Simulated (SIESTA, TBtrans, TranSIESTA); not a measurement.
# two Au(111) faces with their outer planes 3.7 Å apart: electron transport, part 4 of 4

How does two Au(111) faces with their outer planes 3.7 Å apart carry current as the voltage rises? The current runs along the third cell vector; the first and last atoms are layers of the leads.

SIESTA 5.4.2, TranSIESTA 5.4.2 and TBtrans 5.4.2; PBEsol, numerical atomic orbitals (SZP), PseudoDojo norm-conserving files converted to PSML; Green functions with half-infinite leads (the session's first sound run).

So far, transmission at the Fermi level: step 4 (transmission at zero bias) 0.319; step 6 (bias -0.3 V) 0.317. Also open channels of the lead: step 4 0.805.

## Step 8: Transmission and current under bias, bias -0.6 V

This step: PBEsol, numerical atomic orbitals (SZP), PseudoDojo norm-conserving files converted to PSML; open system by non-equilibrium Green functions (TBtrans 5.4.2).

Input file TBT.fdf:

```
TS.Voltage -0.6 eV
%block TBT.k
  18 0 0 0.0
  0 18 0 0.0
  0 0 1 0.0
%endblock TBT.k
%block TBT.Contour.line
  from -1.02 eV to 1.02 eV
  delta 0.04 eV
  method mid-rule
%endblock TBT.Contour.line
TBT.T.Bulk true
TBT.DOS.Gf true
TBT.T.Eig 0
TBT.Elecs.Eta 0.0001 eV
%include DEV.fdf
```

Launch:

```console
OMP_NUM_THREADS=1 mpirun -n 4 tbtrans TBT.fdf > main.tbt-0.6.out
```

The log of the run:

```text
[set-up: chosen lines alone; mixer, timer, moment and ruler lines and repeats of a warning are left out throughout]
                           *  WELCOME TO TBtrans  *
reinit: Reading from file TBT.fdf
reinit: System Label: DEV
tbt: Number of transport k-points = 164
tbt: Electronic temperature (reference)             =  300.0000 K
tbt: Voltage                                        =   -0.6000 Volts
tbt:           >> Electrodes <<
tbt: >> Left
tbt:   Chemical shift                               =   -0.300000 eV
[...]
tbt:   Chemical shift                               =    0.300000 eV
tbt:   Electronic temperature                       =  300.000000 K
tbt:   Electrode self-energy imaginary Eta          =  0.1000E-03 eV
ts:              >> TBtrans contour <<
 Left principal cell is perfect!
 Right principal cell is perfect!
Region (6): [A]-device
  [ 4 -- 9 ]
  [ 1 -- 3 ]
  [ 4 -- 5 ]
  [ 10 -- 12 ]
  [ 8 -- 9 ]
Region (4): [TRI] device region
tbt: [memory] sum of electrode and sparse: 1.875 MB
tbt: Estimated file size of DEV.TBT.nc: 5.081 MB
[...]
Currents (ensure entire Fermi function window):
Left -> Right, V [V] / I [A]: -.600000     V / -.701934E-05 A
Left -> Right, V [V] / P [W]: -.600000     V / -.213668E-05 W
```

Wall time 19 s (4 MPI ranks of Arm Neoverse V1, shared host); peak memory 0.18 GiB.

One spin; bias -0.6 V. The transmission by energy, zero at the mean Fermi level:

energy (eV), transmission and a bar from the least value:
```
   -1.000      0.249 
   -0.920      0.254 #
   -0.800      0.260 ###
   -0.720      0.266 #####
   -0.600      0.273 #######
   -0.520      0.267 ######
   -0.440      0.273 ########
   -0.320      0.282 ##########
   -0.240      0.289 #############
   -0.160      0.296 ###############
   -0.040      0.305 ##################
    0.000      0.308 ###################
    0.040      0.309 ###################
    0.160      0.308 ###################
    0.240      0.312 ####################
    0.320      0.304 #################
    0.440      0.315 #####################
    0.520      0.319 ######################
    0.600      0.325 ########################
    0.720      0.336 ###########################
    0.800      0.342 #############################
    0.880      0.344 ##############################
    0.920      0.336 ############################
    1.000      0.324 ########################
```

The current is -14.0 μA for both spins, so I/V is 0.302 G0. TBtrans prints one spin, half of that.

## Step 9: Self-consistent junction under bias, bias -0.9 V

This step: PBEsol, numerical atomic orbitals (SZP), PseudoDojo norm-conserving files converted to PSML; open system by non-equilibrium Green functions (TranSIESTA 5.4.2).

The bias moves on to -0.9 V from the last converged density.

Input file DEV.fdf:

```
SystemLabel DEV
NumberOfAtoms 12
NumberOfSpecies 1
%block ChemicalSpeciesLabel
  1 79 Au
%endblock ChemicalSpeciesLabel
LatticeConstant 1.0 Ang
%block LatticeVectors
  2.948635 0.000000 0.000000
  1.474318 2.553593 0.000000
  0.000000 0.000000 30.183057
%endblock LatticeVectors
AtomicCoordinatesFormat Ang
%block AtomicCoordinatesAndAtomicSpecies
  0.000000 0.000000 1.203775 1
  1.474318 0.851198 3.611326 1
  2.948635 1.702395 6.018877 1
  0.000000 0.000000 8.426427 1
  1.474318 0.851198 10.833978 1
  2.948635 1.702395 13.241528 1
  0.000000 0.000000 16.941528 1
  1.474318 0.851198 19.349079 1
  2.948635 1.702395 21.756630 1
  0.000000 0.000000 24.164180 1
  1.474318 0.851198 26.571731 1
  2.948635 1.702395 28.979282 1
%endblock AtomicCoordinatesAndAtomicSpecies
XC.Functional GGA
XC.Authors PBEsol
PAO.BasisSize SZP
PAO.EnergyShift 0.01 Ry
PAO.SplitNorm 0.15
Mesh.Cutoff 300 Ry
ElectronicTemperature 300 K
Spin non-polarized
MaxSCFIterations 120
SCF.MustConverge true
SCF.DM.Tolerance 0.002
SCF.H.Tolerance 0.03 eV
TS.SCF.DM.Tolerance 0.0001
TS.SCF.H.Tolerance 3.675e-04 Ry
SCF.Mixer.Method Pulay
SCF.Mixer.Weight 0.05
SCF.Mixer.History 4
WriteMullikenPop 1
%block kgrid.MonkhorstPack
  10 0 0 0.0
  0 10 0 0.0
  0 0 2 0.0
%endblock kgrid.MonkhorstPack
%block TS.Elecs
  Left
  Right
%endblock TS.Elecs
%block TS.Elec.Left
  HS ELEC.TSHS
  DM-init bulk
  chemical-potential Left
  semi-inf-direction -A3
  electrode-position 1
  bulk true
  Eta 0.0001 eV
  Out-of-core true
  tbt.Out-of-core false
%endblock TS.Elec.Left
%block TS.Elec.Right
  HS ELEC.TSHS
  DM-init bulk
  chemical-potential Right
  semi-inf-direction +A3
  electrode-position end -1
  bulk true
  Eta 0.0001 eV
  Out-of-core true
  tbt.Out-of-core false
%endblock TS.Elec.Right
%block TS.ChemPots
  Left
  Right
%endblock TS.ChemPots
%block TS.ChemPot.Left
  mu V/2
  contour.eq
    begin
      C-Left
      T-Left
    end
%endblock TS.ChemPot.Left
%block TS.Contour.C-Left
  part circle
  from -130.0 eV + V/2 to -10 kT + V/2
  points 40
  method g-legendre
%endblock TS.Contour.C-Left
%block TS.Contour.T-Left
  part tail
  from prev to inf
  points 10
  method g-fermi
%endblock TS.Contour.T-Left
%block TS.ChemPot.Right
  mu -V/2
  contour.eq
    begin
      C-Right
      T-Right
    end
%endblock TS.ChemPot.Right
%block TS.Contour.C-Right
  part circle
  from -130.0 eV - V/2 to -10 kT - V/2
  points 40
  method g-legendre
%endblock TS.Contour.C-Right
%block TS.Contour.T-Right
  part tail
  from prev to inf
  points 10
  method g-fermi
%endblock TS.Contour.T-Right
TS.Elecs.Neglect.Principal true
TS.Contours.Eq.Pole 2.5 eV
%block TS.Contours.nEq
  neq
%endblock TS.Contours.nEq
%block TS.Contour.nEq.neq
  part line
  from -|V|/2 - 5 kT to |V|/2 + 5 kT
  delta 0.02 eV
  method mid-rule
%endblock TS.Contour.nEq.neq
Diag.ParallelOverK true
SaveElectrostaticPotential true
DM.UseSaveDM true
SolutionMethod transiesta
TS.Voltage -0.9 eV
TS.SCF.dQ.Converge false
TS.Contours.nEq.Eta 0.005 eV
```

Launch:

```console
OMP_NUM_THREADS=1 mpirun -n 4 siesta DEV.fdf > main.scf-0.9.out
```

The log of the run:

```text
[...]
initatomlists: Number of atoms, orbitals, and projectors:     12   156   300
siesta: k-grid: Number of k-points = 116
ts: Voltage                                         =   -0.9000 Volts
Attempting to read DM, EDM from TSDE file... Succeeded...
InitMesh: MESH = 30 x 30 x 320 = 288000
[...]
iscf     Eharris(eV)        E_KS(eV)     FreeEng(eV)     dDmax    Ef(eV) dHmax(eV)
[...]
ts-scf:   11   -55398.002404   -55398.002461   -55398.002461  0.000142 -3.056797  0.007035
ts-q:   113.446    56.447     0.553    56.447     0.555  0.456E-03
[...]
ts-scf:   13   -55398.002412   -55398.002657   -55398.002657  0.000161 -3.056797  0.003279
ts-q:   113.446    56.447     0.553    56.447     0.555  0.399E-03
ts-scf:   14   -55398.002695   -55398.002674   -55398.002674  0.000091 -3.056797  0.002326
[...]
SCF Convergence by DM+H criterion
max |DM_out - DM_in|         :     0.0000910769
max |H_out - H_in|      (eV) :     0.0023258503
     Q(TS) - Q(dev)          :     0.0003986218
SCF cycle converged after 14 iterations
Total charge                  [Q]  :    228.00040
Excess charge                [dQ]  :  3.98622E-04
siesta:         Total =  -48115.939923
siesta:         Fermi =      -3.056797
Job completed
```

Elapsed: 60 s, on 4 MPI ranks; peak memory 0.7 GiB.

Electrostatic, planar mean. Potential energy less that at 0 V, bias -0.9 V against z:

z (Å), potential energy less that at 0 V, bias -0.9 V (eV) and a bar from the least value:
```
        0     -0.450 
        1     -0.447 
        2     -0.443 
        3     -0.440 
        4     -0.436 
        5     -0.433 #
        6     -0.429 #
        7     -0.407 #
        8     -0.401 ##
        9     -0.372 ###
       10     -0.382 ##
       11     -0.420 #
       12     -0.325 ####
       13     -0.359 ###
       14     -0.267 ######
       15      0.019 ################
       16      0.277 ########################
       17      0.367 ###########################
       18      0.352 ###########################
       19      0.392 ############################
       20      0.388 ############################
       21      0.356 ###########################
       22      0.364 ###########################
       23      0.409 #############################
       24      0.436 #############################
       25      0.438 ##############################
       26      0.440 ##############################
       27      0.443 ##############################
       28      0.446 ##############################
       29      0.449 ##############################
       30      0.452 ##############################
```

The open region is not held to a fixed charge; it ends 4.0e-4 electron over neutrality, which is small. Between means over 1.5 Å inside either lead (below z = 13.2 and above 16.9 Å) the potential energy changes by 77.2 % of the bias.

## Step 10: Comparing the runs

The series side by side:

| bias (V) | excess charge of the open region (e) |
| --- | --- |
| -0.9 | 3.99e-4 |
| -0.6 | 5.06e-4 |
| -0.3 | 3.54e-4 |

The runs together. Table of potential energy less that at 0 V by z:

| z (Å) | -0.9 (eV) | -0.6 (eV) | -0.3 (eV) |
| --- | --- | --- | --- |
| 0 | -0.450 | -0.3 | -0.150 |
| 1 | -0.447 | -0.298 | -0.149 |
| 2 | -0.443 | -0.295 | -0.148 |
| 3 | -0.440 | -0.293 | -0.146 |
| 4 | -0.436 | -0.290 | -0.145 |
| 5 | -0.433 | -0.287 | -0.144 |
| 6 | -0.429 | -0.283 | -0.142 |
| 7 | -0.407 | -0.266 | -0.134 |
| 8 | -0.401 | -0.260 | -0.127 |
| 9 | -0.372 | -0.241 | -0.121 |
| 10 | -0.382 | -0.248 | -0.127 |
| 11 | -0.420 | -0.278 | -0.139 |
| 12 | -0.325 | -0.217 | -0.111 |
| 13 | -0.359 | -0.239 | -0.121 |
| 14 | -0.267 | -0.182 | -0.101 |
| 15 | 0.0185 | 0.0125 | -0.00688 |
| 16 | 0.277 | 0.190 | 0.0925 |
| 17 | 0.367 | 0.247 | 0.120 |
| 18 | 0.352 | 0.238 | 0.111 |
| 19 | 0.392 | 0.266 | 0.133 |
| 20 | 0.388 | 0.260 | 0.129 |
| 21 | 0.356 | 0.240 | 0.117 |
| 22 | 0.364 | 0.248 | 0.122 |
| 23 | 0.409 | 0.274 | 0.134 |
| 24 | 0.436 | 0.292 | 0.145 |
| 25 | 0.438 | 0.293 | 0.146 |
| 26 | 0.440 | 0.295 | 0.147 |
| 27 | 0.443 | 0.296 | 0.148 |
| 28 | 0.446 | 0.298 | 0.149 |
| 29 | 0.449 | 0.299 | 0.150 |
| 30 | 0.452 | 0.301 | 0.151 |

## Step 11: Transmission and current under bias, bias -0.9 V

This step: PBEsol, numerical atomic orbitals (SZP), PseudoDojo norm-conserving files converted to PSML; open system by non-equilibrium Green functions (TBtrans 5.4.2).

Changes to TBT.fdf since step 8:

```diff
@@ -1,2 +1,2 @@
-TS.Voltage -0.6 eV
+TS.Voltage -0.9 eV
 %block TBT.k
```

Launch:

```console
OMP_NUM_THREADS=1 mpirun -n 4 tbtrans TBT.fdf > main.tbt-0.9.out
```

The log of the run:

```text
[set-up: chosen lines alone; mixer, timer, moment and ruler lines and repeats of a warning are left out throughout]
                           *  WELCOME TO TBtrans  *
reinit: Reading from file TBT.fdf
reinit: System Label: DEV
tbt: Number of transport k-points = 164
tbt: Electronic temperature (reference)             =  300.0000 K
tbt: Voltage                                        =   -0.9000 Volts
tbt:           >> Electrodes <<
tbt: >> Left
tbt:   Chemical shift                               =   -0.450000 eV
[...]
tbt:   Chemical shift                               =    0.450000 eV
tbt:   Electronic temperature                       =  300.000000 K
tbt:   Electrode self-energy imaginary Eta          =  0.1000E-03 eV
ts:              >> TBtrans contour <<
 Left principal cell is perfect!
 Right principal cell is perfect!
Region (6): [A]-device
  [ 4 -- 9 ]
  [ 1 -- 3 ]
  [ 4 -- 5 ]
  [ 10 -- 12 ]
  [ 8 -- 9 ]
Region (4): [TRI] device region
tbt: [memory] sum of electrode and sparse: 1.875 MB
tbt: Estimated file size of DEV.TBT.nc: 5.081 MB
[...]
Currents (ensure entire Fermi function window):
Left -> Right, V [V] / I [A]: -.900000     V / -.100643E-04 A
Left -> Right, V [V] / P [W]: -.900000     V / -.461977E-05 W
```

It took 19 s on 4 MPI ranks; peak memory 0.19 GiB.

One spin; bias -0.9 V. The transmission by energy, zero at the mean Fermi level:

| energy (eV) | transmission |
| --- | --- |
| -1.000 | 0.244 |
| -0.920 | 0.248 |
| -0.880 | 0.250 |
| -0.800 | 0.255 |
| -0.720 | 0.256 |
| -0.640 | 0.252 |
| -0.600 | 0.256 |
| -0.520 | 0.263 |
| -0.440 | 0.269 |
| -0.360 | 0.275 |
| -0.320 | 0.278 |
| -0.240 | 0.283 |
| -0.160 | 0.286 |
| -0.120 | 0.285 |
| -0.040 | 0.285 |
| 0.000 | 0.287 |
| 0.040 | 0.289 |
| 0.120 | 0.293 |
| 0.160 | 0.289 |
| 0.240 | 0.295 |
| 0.320 | 0.300 |
| 0.360 | 0.303 |
| 0.440 | 0.310 |
| 0.520 | 0.316 |
| 0.600 | 0.322 |
| 0.640 | 0.324 |
| 0.720 | 0.327 |
| 0.800 | 0.304 |
| 0.880 | 0.312 |
| 0.920 | 0.315 |
| 1.000 | 0.321 |

The current is -20.1 μA for both spins, so I/V is 0.289 G0. TBtrans prints one spin, half of that.

## Step 12: The series together

The runs compared:

| bias (V) | current (A, both spins) |
| --- | --- |
| -0.9 | -2.01e-5 |
| -0.6 | -1.40e-5 |
| -0.3 | -7.35e-6 |

The runs together. Table of transmission by energy, zero at the mean Fermi level:

| energy (eV) | -0.9 | -0.6 | -0.3 |
| --- | --- | --- | --- |
| -1.000 | 0.244 | 0.249 | 0.257 |
| -0.920 | 0.248 | 0.254 | 0.258 |
| -0.880 | 0.250 | 0.255 | 0.260 |
| -0.800 | 0.255 | 0.260 | 0.265 |
| -0.720 | 0.256 | 0.266 | 0.271 |
| -0.640 | 0.252 | 0.272 | 0.278 |
| -0.600 | 0.256 | 0.273 | 0.281 |
| -0.520 | 0.263 | 0.267 | 0.287 |
| -0.440 | 0.269 | 0.273 | 0.290 |
| -0.360 | 0.275 | 0.279 | 0.284 |
| -0.320 | 0.278 | 0.282 | 0.287 |
| -0.240 | 0.283 | 0.289 | 0.294 |
| -0.160 | 0.286 | 0.296 | 0.302 |
| -0.120 | 0.285 | 0.298 | 0.306 |
| -0.040 | 0.285 | 0.305 | 0.314 |
| 0.000 | 0.287 | 0.308 | 0.317 |
| 0.040 | 0.289 | 0.309 | 0.320 |
| 0.120 | 0.293 | 0.305 | 0.326 |
| 0.160 | 0.289 | 0.308 | 0.327 |
| 0.240 | 0.295 | 0.312 | 0.318 |
| 0.320 | 0.300 | 0.304 | 0.324 |
| 0.360 | 0.303 | 0.307 | 0.326 |
| 0.440 | 0.310 | 0.315 | 0.326 |
| 0.520 | 0.316 | 0.319 | 0.322 |
| 0.600 | 0.322 | 0.325 | 0.328 |
| 0.640 | 0.324 | 0.328 | 0.332 |
| 0.720 | 0.327 | 0.336 | 0.339 |
| 0.800 | 0.304 | 0.342 | 0.346 |
| 0.880 | 0.312 | 0.344 | 0.354 |
| 0.920 | 0.315 | 0.336 | 0.358 |
| 1.000 | 0.321 | 0.324 | 0.365 |

## Step 13: Current against voltage

This step: PBEsol, numerical atomic orbitals (SZP), PseudoDojo norm-conserving files converted to PSML; open system by non-equilibrium Green functions (SIESTA post-processed).

The currents of all voltages are gathered, beside the estimate that a fixed zero-bias T(E) would give.

The current through one cell, both spins by bias:

| bias (V) | self-consistent (μA) | from the zero-bias transmission (μA) |
| --- | --- | --- |
| 0.000 | 0 | 0 |
| -0.300 | -7.35 | -7.40 |
| -0.600 | -14.0 | -14.8 |
| -0.900 | -20.1 | -22.2 |

## Step 14: What came out

```
conductance, first run       : 0.319 G₀
current at -0.9 V, first run : -20.1 μA
```

What this shows: The junction conducts 0.319 G0 at zero bias and carries -20.1 μA at -0.9 V. The junction passes 40 % of what the lead's channels allow. At -0.9 V the self-consistent current is 0.91 times what the zero-bias transmission gives. At -0.9 V, 77 % of the bias drops between the leads' faces. The geometry stands as built, unrelaxed; at zero bias the first case bears forces up to 0.64 eV/Å on atoms away from the electrode layers. The transverse mesh and the energy step were not refined, so the conductance is not shown to be converged. TranSIESTA warns that the electrodes have fewer than the 20 k-points along the current that it recommends. Spin-orbit coupling is left out. Of the session's 18 records, 8 are not shown: repeated electrode runs and relaxations, cycles of the same form as earlier ones, some side tests of settings, or summaries that rest on unsound runs.

[Logs are printed without paths, hosts, clocks, repeated set-up lines and the standing remarks that a program may print on its own settings, such as how far it seeks lower states.]

[Hosts, paths, dates, database ids (printed as entryN), source tags and the programs' standing remarks are cut or masked in the printed files.]

[The hand estimate by Mott's formula is printed only where it lies within 25 % of the full integral.]
